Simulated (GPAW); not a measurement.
**honeycomb GeS monolayer in an electric field**

Wanted: the out-of-plane polarisability of honeycomb GeS monolayer.

Program: GPAW 26.7.0. Level of theory: GPAW, PAW setups; layer in a repeated cell with vacuum, relaxation of atoms and in-plane cell, in the first sound run; inputs show where later runs differ. Results are calculated unless marked as measured.

## (1) Set-up

The cell holds 2 atoms: 1 S and 1 Ge. Cell: a = 3.490 Å, b = 3.490 Å, c = 17.360 Å, α = 90.0°, β = 90.0°, γ = 120.0°. Vacuum lies along c.

## (2) Relaxation

Forces are removed first; all later runs use this geometry.

The input, run.py:

```python
import json
import numpy as np
from ase import Atoms
from ase.filters import FrechetCellFilter
from ase.optimize import BFGS
from gpaw import GPAW, PW

slab = Atoms(
    ['S', 'Ge'],
    positions=[
        [1.74500, 1.00748, 8.00000],
        [-0.00000, 2.01495, 9.36000]],
    cell=[[3.49, 0.0, 0.0], [-1.745, 3.02243, 0.0], [0.0, 0.0, 17.36]],
    pbc=[True, True, True])

slab.calc = GPAW(mode=PW(600), xc='PBE', kpts={'size': (9, 9, 1), 'gamma': True},
                 occupations={'name': 'fermi-dirac', 'width': 0.05}, nbands='200%',
                 convergence={'density': 1e-05}, maxiter=200,
                 symmetry={'tolerance': 1e-3}, txt='slab.txt')
result = {}
# The in-plane cell is free; stress needs a cell that repeats along all three vectors
path = []
opt = BFGS(FrechetCellFilter(slab, mask=[1, 1, 0, 0, 0, 1]), maxstep=0.2)
opt.attach(lambda: path.append((slab.get_potential_energy(), slab.positions.tolist(), slab.get_forces().tolist())))
result['relaxed'] = bool(opt.run(fmax=0.02, steps=45))
result['path'] = path
result['cell'] = slab.cell.tolist()
print('in-plane lattice', slab.cell.cellpar().round(4)[[0, 1, 5]])
energy = slab.get_potential_energy()
fermi = slab.calc.get_fermi_level()
v = slab.calc.get_electrostatic_potential().mean((0, 1)) - fermi
n = slab.calc.get_pseudo_density().mean((0, 1))
L = slab.cell[2, 2]
z = np.arange(len(v)) * L / len(v)
low, high = slab.positions[:, 2].min(), slab.positions[:, 2].max()
below, above = np.interp([low - 5.8, high + 5.8], z, v)
slopes = [np.interp(x, z, np.gradient(v, z)) for x in (low - 5.8, high + 5.8)]
eps = np.array([[slab.calc.get_eigenvalues(k, s) for k in range(len(slab.calc.get_ibz_k_points()))]
                for s in range(slab.calc.get_number_of_spins())]) - fermi
top, bottom = eps[eps < 0].max(), eps[eps > 0].min()
dipole = slab.get_dipole_moment()[2]
print(f'energy {energy:.4f} eV, Fermi level {fermi:.4f} eV, dipole {dipole:.5f} e A')
print(f'potential 5.8 A off the faces, from the Fermi level: lower {below:.4f} eV, upper {above:.4f} eV')
print(f'slope of the potential there: lower {slopes[0]:.5f}, upper {slopes[1]:.5f} eV/A')
print(f'nearest levels on the mesh: {top:.4f} and {bottom:.4f} eV')
print('magnetic moment', round(slab.get_magnetic_moment(), 3))
result.update(energy=energy, fermi=fermi, dipole=dipole, below=below, above=above, slopes=slopes, edges=[top, bottom],
              z=z.tolist(), v=v.tolist(), n=n.tolist(), positions=slab.positions.tolist(),
              forces=slab.get_forces(apply_constraint=False).tolist(), moments=slab.get_magnetic_moments().tolist())
json.dump(result, open('result.json', 'w'))
```

Started as:

```
$ OMP_NUM_THREADS=1 OPENBLAS_NUM_THREADS=1 python run.py
```

The log of the run:

```text
Step          Energy          fmax
BFGS:    0       -9.042836        0.014080
in-plane lattice [  3.49   3.49 120.  ]
energy -9.0428 eV, Fermi level -2.3356 eV, dipole 0.05534 e A
potential 5.8 A off the faces, from the Fermi level: lower 4.9597 eV, upper 4.7214 eV
slope of the potential there: lower 0.05402, upper 0.05428 eV/A
nearest levels on the mesh: -1.3494 and 1.1805 eV
magnetic moment 0.0
```

Run time: 8.6 s. Hardware: 1 thread of AMD EPYC 7R13 (Zen 3), shared host; peak memory 0.21 GiB.

Numbers from this step:

- dipole along the normal: 0.05534 e·Å
- levels nearest the Fermi level on the mesh: -1.349, 1.181 eV from the Fermi level

The electrostatic potential energy of an electron (without an applied field's), less the Fermi level, planar mean by z:

| z (Å) | electrostatic potential energy of an electron (without an applied field's), less the Fermi level, planar mean (eV) |
| --- | --- |
| 0.0 | 4.84 |
| 0.5 | 4.87 |
| 1.0 | 4.89 |
| 1.5 | 4.92 |
| 2.0 | 4.95 |
| 2.5 | 4.98 |
| 3.0 | 5.00 |
| 3.5 | 5.03 |
| 4.0 | 5.06 |
| 4.5 | 5.08 |
| 5.0 | 5.11 |
| 5.5 | 5.12 |
| 6.0 | 5.07 |
| 6.5 | 4.78 |
| 7.0 | 3.28 |
| 7.5 | -3.33 |
| 8.0 | -15.7 |
| 8.5 | -7.29 |
| 9.0 | -10.2 |
| 9.5 | -13.8 |
| 10.0 | -2.70 |
| 10.5 | 2.44 |
| 11.0 | 3.95 |
| 11.5 | 4.38 |
| 12.0 | 4.51 |
| 12.5 | 4.57 |
| 13.0 | 4.60 |
| 13.5 | 4.63 |
| 14.0 | 4.66 |
| 14.5 | 4.69 |
| 15.0 | 4.71 |
| 15.5 | 4.74 |
| 16.0 | 4.77 |
| 16.5 | 4.79 |
| 17.0 | 4.82 |

Table of pseudo valence density, planar mean by z:

| z (Å) | pseudo valence density, planar mean (e/Å³) |
| --- | --- |
| 4.0 | 1.3e-5 |
| 4.5 | 5.0e-5 |
| 5.0 | 2.2e-4 |
| 5.5 | 0.00100 |
| 6.0 | 0.00468 |
| 6.5 | 0.0225 |
| 7.0 | 0.102 |
| 7.5 | 0.302 |
| 8.0 | 0.340 |
| 8.5 | 0.429 |
| 9.0 | 0.303 |
| 9.5 | 0.0754 |
| 10.0 | 0.207 |
| 10.5 | 0.0739 |
| 11.0 | 0.0215 |
| 11.5 | 0.00573 |
| 12.0 | 0.00150 |
| 12.5 | 3.9e-4 |
| 13.0 | 1.1e-4 |
| 13.5 | 2.7e-5 |

The starting forces already met the threshold, so no step was taken. The largest force left on a free atom is 5.3e-4 eV/Å.

## (3) The slab's potential

With the geometry fixed, the planar mean of the potential gives the vacuum level on each side.

This step: GPAW, PAW setups; slab in vacuum (GPAW 26.7.0).

run.py: that of step 2 with these lines changed.

```diff
@@ -3,4 +3,2 @@
 from ase import Atoms
-from ase.filters import FrechetCellFilter
-from ase.optimize import BFGS
 from gpaw import GPAW, PW
@@ -13,17 +11,10 @@
     cell=[[3.49, 0.0, 0.0], [-1.745, 3.02243, 0.0], [0.0, 0.0, 17.36]],
-    pbc=[True, True, True])
+    pbc=[True, True, False])
 
-slab.calc = GPAW(mode=PW(600), xc='PBE', kpts={'size': (9, 9, 1), 'gamma': True},
+slab.calc = GPAW(mode=PW(400), xc='PBE', kpts={'size': (9, 9, 1), 'gamma': True},
                  occupations={'name': 'fermi-dirac', 'width': 0.05}, nbands='200%',
                  convergence={'density': 1e-05}, maxiter=200,
+                 poissonsolver={'dipolelayer': 'xy'},
                  symmetry={'tolerance': 1e-3}, txt='slab.txt')
 result = {}
-# The in-plane cell is free; stress needs a cell that repeats along all three vectors
-path = []
-opt = BFGS(FrechetCellFilter(slab, mask=[1, 1, 0, 0, 0, 1]), maxstep=0.2)
-opt.attach(lambda: path.append((slab.get_potential_energy(), slab.positions.tolist(), slab.get_forces().tolist())))
-result['relaxed'] = bool(opt.run(fmax=0.02, steps=45))
-result['path'] = path
-result['cell'] = slab.cell.tolist()
-print('in-plane lattice', slab.cell.cellpar().round(4)[[0, 1, 5]])
 energy = slab.get_potential_energy()
```

The log of the run:

```text
energy -9.0279 eV, Fermi level -2.3920 eV, dipole 0.04348 e A
potential 5.8 A off the faces, from the Fermi level: lower 5.2677 eV, upper 4.5308 eV
slope of the potential there: lower -0.00016, upper 0.00014 eV/A
nearest levels on the mesh: -1.3024 and 1.2278 eV
magnetic moment 0.0
```

Wall time 7.2 s (1 thread); peak memory 0.16 GiB.

Numbers from this step:

```
dipole along the normal                    : 0.04348 e·Å
levels nearest the Fermi level on the mesh : -1.302, 1.228 eV from the Fermi level
upper work function                        : 4.531 eV
lower work function                        : 5.268 eV
upper ionisation energy                    : 5.833 eV
```

The electrostatic potential energy of an electron (without an applied field's), less the Fermi level, planar mean by z:

z (Å), electrostatic potential energy of an electron (without an applied field's), less the Fermi level, planar mean (eV) and a bar from the least value:
```
        0        4.9 #############################
        1        5.3 ##############################
        2        5.3 ##############################
        3        5.3 ##############################
        4        5.3 ##############################
        5        5.3 ##############################
        6        5.2 ##############################
        7        3.3 ###########################
        8      -15.5 
        9      -10.1 ########
       10       -2.7 ###################
       11        4.0 ############################
       12        4.5 #############################
       13        4.5 #############################
       14        4.5 #############################
       15        4.5 #############################
       16        4.5 #############################
       17        4.6 #############################
```

Pseudo valence density, planar mean against z:

| z (Å) | pseudo valence density, planar mean (e/Å³) |
| --- | --- |
| 0.00 | 2.6e-6 |
| 0.43 | 2.5e-6 |
| 0.86 | 2.5e-6 |
| 1.29 | 2.5e-6 |
| 1.93 | -2.5e-6 |
| 2.36 | -2.5e-6 |
| 2.79 | -2.3e-6 |
| 3.21 | -1.6e-6 |
| 3.64 | 1.1e-6 |
| 4.07 | 1.1e-5 |
| 4.72 | 9.4e-5 |
| 5.14 | 3.3e-4 |
| 5.57 | 0.00120 |
| 6.00 | 0.00449 |
| 6.43 | 0.0173 |
| 6.86 | 0.0657 |
| 7.50 | 0.305 |
| 7.93 | 0.333 |
| 8.36 | 0.435 |
| 8.79 | 0.394 |
| 9.22 | 0.0996 |
| 9.64 | 0.177 |
| 10.29 | 0.118 |
| 10.72 | 0.0433 |
| 11.14 | 0.0145 |
| 11.57 | 0.00469 |
| 12.00 | 0.00151 |
| 12.43 | 4.8e-4 |
| 13.07 | 9.4e-5 |
| 13.50 | 3.3e-5 |
| 13.93 | 1.3e-5 |
| 14.36 | 6.4e-6 |
| 14.79 | 4.2e-6 |
| 15.22 | 3.3e-6 |
| 15.86 | -2.7e-6 |
| 16.29 | -2.7e-6 |
| 16.72 | -2.6e-6 |
| 17.15 | -2.6e-6 |

The layer is gapped, so the Fermi level lies somewhere inside the gap, set by smearing and numerics, and these work functions are no property of the material; the band edges below the vacuum level are. The potential is flat to 1.6e-4 eV/Å where it is read, so the vacuum is wide enough.

## (4) In a field

A uniform field along the normal polarises the slab; the atoms stay fixed, so this is the electronic response alone.

run.py: that of step 3 with these lines changed.

```diff
@@ -4,2 +4,3 @@
 from gpaw import GPAW, PW
+from gpaw.external import ConstantElectricField
 
@@ -17,2 +18,3 @@
                  poissonsolver={'dipolelayer': 'xy'},
+                 external=ConstantElectricField(-0.2, [0, 0, 1]),
                  symmetry={'tolerance': 1e-3}, txt='slab.txt')
```

The log of the run:

```text
energy -9.0237 eV, Fermi level -2.5693 eV, dipole -0.00117 e A
potential 5.8 A off the faces, from the Fermi level: lower 5.0757 eV, upper 5.0958 eV
slope of the potential there: lower -0.00015, upper 0.00017 eV/A
nearest levels on the mesh: -1.1610 and 1.3674 eV
magnetic moment 0.0
```

Wall time 19 s (1 thread); peak memory 0.2 GiB.

This step gave:

```
dipole along the normal                                         : -0.001168 e·Å
levels nearest the Fermi level on the mesh                      : -1.161, 1.367 eV from the Fermi level
potential below the slab, the applied field's own ramp left out : 5.076 eV from the Fermi level
potential above the slab, the applied field's own ramp left out : 5.096 eV from the Fermi level
```

Electrostatic potential energy of an electron (without an applied field's), less the Fermi level, planar mean against z:

z (Å), electrostatic potential energy of an electron (without an applied field's), less the Fermi level, planar mean (eV) and a bar from the least value:
```
      0.0        5.1 ##############################
      0.5        5.1 ##############################
      1.0        5.1 ##############################
      1.5        5.1 ##############################
      2.0        5.1 ##############################
      2.5        5.1 ##############################
      3.0        5.1 ##############################
      3.5        5.1 ##############################
      4.0        5.1 ##############################
      4.5        5.1 ##############################
      5.0        5.1 ##############################
      5.5        5.1 ##############################
      6.0        5.0 ##############################
      6.5        4.7 #############################
      7.0        3.2 ###########################
      7.5       -3.3 ##################
      8.0      -15.5 
      8.5       -7.2 ############
      9.0       -9.9 ########
      9.5      -13.4 ###
     10.0       -2.3 ###################
     10.5        3.0 ###########################
     11.0        4.5 #############################
     11.5        4.9 ##############################
     12.0        5.0 ##############################
     12.5        5.1 ##############################
     13.0        5.1 ##############################
     13.5        5.1 ##############################
     14.0        5.1 ##############################
     14.5        5.1 ##############################
     15.0        5.1 ##############################
     15.5        5.1 ##############################
     16.0        5.1 ##############################
     16.5        5.1 ##############################
     17.0        5.1 ##############################
```

The dipole is now -0.00117 e Å, against 0.043 in the run without a field.

## (5) Field on

run.py: that of step 4 with these lines changed.

```diff
@@ -18,3 +18,3 @@
                  poissonsolver={'dipolelayer': 'xy'},
-                 external=ConstantElectricField(-0.2, [0, 0, 1]),
+                 external=ConstantElectricField(-0.1, [0, 0, 1]),
                  symmetry={'tolerance': 1e-3}, txt='slab.txt')
```

The log of the run:

```text
energy -9.0246 eV, Fermi level -2.5453 eV, dipole 0.02093 e A
potential 5.8 A off the faces, from the Fermi level: lower 5.2364 eV, upper 4.8774 eV
slope of the potential there: lower -0.00016, upper 0.00015 eV/A
nearest levels on the mesh: -1.1665 and 1.3629 eV
magnetic moment 0.0
```

Elapsed: 18 s, on 1 thread; peak memory 0.2 GiB.

This step gave:

```
dipole along the normal                                         : 0.02093 e·Å
levels nearest the Fermi level on the mesh                      : -1.166, 1.363 eV from the Fermi level
potential below the slab, the applied field's own ramp left out : 5.236 eV from the Fermi level
potential above the slab, the applied field's own ramp left out : 4.877 eV from the Fermi level
```

Table of electrostatic potential energy of an electron (without an applied field's), less the Fermi level, planar mean by z:

z (Å), electrostatic potential energy of an electron (without an applied field's), less the Fermi level, planar mean (eV) and a bar from the least value:
```
      0.0        5.1 ##############################
      0.5        5.2 ##############################
      1.0        5.2 ##############################
      1.5        5.2 ##############################
      2.0        5.2 ##############################
      2.5        5.2 ##############################
      3.0        5.2 ##############################
      3.5        5.2 ##############################
      4.0        5.2 ##############################
      4.5        5.2 ##############################
      5.0        5.2 ##############################
      5.5        5.2 ##############################
      6.0        5.2 ##############################
      6.5        4.8 #############################
      7.0        3.3 ###########################
      7.5       -3.2 ##################
      8.0      -15.5 
      8.5       -7.2 ############
      9.0      -10.0 ########
      9.5      -13.5 ###
     10.0       -2.4 ###################
     10.5        2.8 ##########################
     11.0        4.3 #############################
     11.5        4.7 #############################
     12.0        4.8 #############################
     12.5        4.9 #############################
     13.0        4.9 #############################
     13.5        4.9 #############################
     14.0        4.9 #############################
     14.5        4.9 #############################
     15.0        4.9 #############################
     15.5        4.9 #############################
     16.0        4.9 #############################
     16.5        4.9 #############################
     17.0        4.9 ##############################
```

The dipole is now 0.0209 e Å, against 0.043 in the run without a field.

## (6) Field on

run.py: that of step 5 with these lines changed.

```diff
@@ -18,3 +18,3 @@
                  poissonsolver={'dipolelayer': 'xy'},
-                 external=ConstantElectricField(-0.1, [0, 0, 1]),
+                 external=ConstantElectricField(-0.05, [0, 0, 1]),
                  symmetry={'tolerance': 1e-3}, txt='slab.txt')
```

The log of the run:

```text
energy -9.0260 eV, Fermi level -2.5334 eV, dipole 0.03195 e A
potential 5.8 A off the faces, from the Fermi level: lower 5.3167 eV, upper 4.7688 eV
slope of the potential there: lower -0.00016, upper 0.00015 eV/A
nearest levels on the mesh: -1.1695 and 1.3603 eV
magnetic moment 0.0
```

Wall time 17 s (1 thread); peak memory 0.2 GiB.

## (7) In a field

run.py: that of step 6 with these lines changed.

```diff
@@ -18,3 +18,3 @@
                  poissonsolver={'dipolelayer': 'xy'},
-                 external=ConstantElectricField(-0.05, [0, 0, 1]),
+                 external=ConstantElectricField(0.05, [0, 0, 1]),
                  symmetry={'tolerance': 1e-3}, txt='slab.txt')
```

The log of the run:

```text
energy -9.0303 eV, Fermi level -2.5599 eV, dipole 0.05396 e A
potential 5.8 A off the faces, from the Fermi level: lower 5.5279 eV, upper 4.6024 eV
slope of the potential there: lower -0.00016, upper 0.00014 eV/A
nearest levels on the mesh: -1.1263 and 1.4042 eV
magnetic moment 0.0
```

Run time: 17 s. Hardware: 1 thread; peak memory 0.2 GiB.

Table of electrostatic potential energy of an electron (without an applied field's), less the Fermi level, planar mean by z:

| z (Å) | electrostatic potential energy of an electron (without an applied field's), less the Fermi level, planar mean (eV) |
| --- | --- |
| 0 | 5.07 |
| 1 | 5.53 |
| 2 | 5.53 |
| 3 | 5.53 |
| 4 | 5.53 |
| 5 | 5.52 |
| 6 | 5.44 |
| 7 | 3.58 |
| 8 | -15.3 |
| 9 | -9.99 |
| 10 | -2.56 |
| 11 | 4.05 |
| 12 | 4.56 |
| 13 | 4.60 |
| 14 | 4.60 |
| 15 | 4.60 |
| 16 | 4.60 |
| 17 | 4.65 |

## (8) Field on

run.py: that of step 7 with these lines changed.

```diff
@@ -18,3 +18,3 @@
                  poissonsolver={'dipolelayer': 'xy'},
-                 external=ConstantElectricField(0.05, [0, 0, 1]),
+                 external=ConstantElectricField(0.1, [0, 0, 1]),
                  symmetry={'tolerance': 1e-3}, txt='slab.txt')
```

The log of the run:

```text
energy -9.0332 eV, Fermi level -2.5483 eV, dipole 0.06494 e A
potential 5.8 A off the faces, from the Fermi level: lower 5.6086 eV, upper 4.4947 eV
slope of the potential there: lower -0.00016, upper 0.00014 eV/A
nearest levels on the mesh: -1.1300 and 1.4008 eV
magnetic moment 0.0
```

Wall time 17 s (1 thread); peak memory 0.21 GiB.

Table of electrostatic potential energy of an electron (without an applied field's), less the Fermi level, planar mean by z:

z (Å), electrostatic potential energy of an electron (without an applied field's), less the Fermi level, planar mean (eV) and a bar from the least value:
```
        0        5.1 #############################
        1        5.6 ##############################
        2        5.6 ##############################
        3        5.6 ##############################
        4        5.6 ##############################
        5        5.6 ##############################
        6        5.5 ##############################
        7        3.6 ###########################
        8      -15.3 
        9      -10.0 ########
       10       -2.6 ##################
       11        4.0 ############################
       12        4.5 ############################
       13        4.5 ############################
       14        4.5 ############################
       15        4.5 ############################
       16        4.5 ############################
       17        4.6 ############################
```

The dipole is now 0.0649 e Å, against 0.043 in the run without a field.

(Continued in part 2 of 2.)

[Logs are printed without paths, hosts, clocks, repeated set-up lines and the standing remarks that a program may print on its own settings, such as how far it seeks lower states.]

[Hosts, paths, dates, database ids (printed as entryN), source tags and the programs' standing remarks are cut or masked in the printed files.]
